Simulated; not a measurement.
# Settings and their price: C(111) slab, H on the bottom face (208 atoms)

The cell holds 208 atoms: 192 C and 16 H. Cell: a = 10.089 Å, b = 10.089 Å, c = 21.902 Å, α = 90.0°, β = 90.0°, γ = 120.0°. It derives from C (diamond-structure). Diamond-structure C (a = 3.567 Å), (111) slab of 12 atomic planes, 4 x 4 surface cells, H on the broken bonds of the bottom face, 10 Å of vacuum; displaced by a Gaussian of 0.02 Å. Regions: slab, 192 atoms (192 C); hydrogen, 16 atoms (16 H). Vacuum lies along c.

Geometry: as in the input.

Reference run: Kohn-Sham DFT, PBE+D3(BJ), PAW (set soft_2), plane waves, cutoff 420 eV, k-mesh 2×2×1, gaussian smearing of 0.025 eV.

- r.m.s. force component: 1.334 eV/Å
- spacing of highest filled and lowest empty level: 0.0075 eV
- SCF cycles: 26
- time: 4.3 min on 8 threads of Arm Neoverse V2, shared host

Q: Estimate how much each variant changes the results, and its time and memory.
- functional r2SCAN+D3(BJ) (500 eV)
- support functions high
- cutoff 500 eV
- isolated slab (cell lengthened by the program)
- Γ point alone

Each row is set against the plane-wave reference (Kohn-Sham DFT, PBE+D3(BJ), PAW (set soft_2), plane waves; r.m.s. force component 1.33 eV/Å). Energies are set beside the reference only for runs with its functional, potentials and electron count. Times are for 8 threads of Arm Neoverse V2, shared host. The reference's time includes the DOS and grids, which some other runs skip.

```csv
run,"Δ force, r.m.s. (meV/Å)",share of r.m.s. force (%),Δ energy (meV/atom),cycles,time,host memory (GiB)
reference,-,-,-,26,4.3 min,11
functional r2SCAN+D3(BJ) (500 eV),81.5,6.11,-,27,6.7 min,11
support functions high,1.85,0.139,-3.88,42,14 min,7.8
cutoff 500 eV,1.62,0.121,-3.11,29,5.1 min,12
isolated slab (cell lengthened by the program),17.5,1.31,1.95,28,10 min,14
Γ point alone,65.6,4.92,32.8,39,56 s,2.8
```

The change to functional r2SCAN+D3(BJ) (500 eV) moves the forces by 82 meV/Å r.m.s. (6.1 %). Among numerical settings the force difference runs from 1.6 meV/Å (cutoff 500 eV) to 66 meV/Å (Γ point alone). At 208 atoms the run with support functions high takes roughly 3.4 times the time of plane waves (whose run also made extra analyses, so the like-for-like ratio is larger), in 42 SCF cycles against 26. Differences between support functions and plane waves include what basis error the plane-wave run still has. The slab bears a dipole and has periodic images along its normal, so a spurious field crosses the vacuum. The main run has no spin polarisation, so any moments at edges, vacancies or dangling bonds can't form in it.

[Logs are printed without paths, hosts, clocks, repeated set-up lines and the standing remarks that a program may print on its own settings, such as how far it seeks lower states.]

[Hosts, paths, dates, database ids (printed as entryN), source tags and the programs' standing remarks are cut or masked in the printed files.]
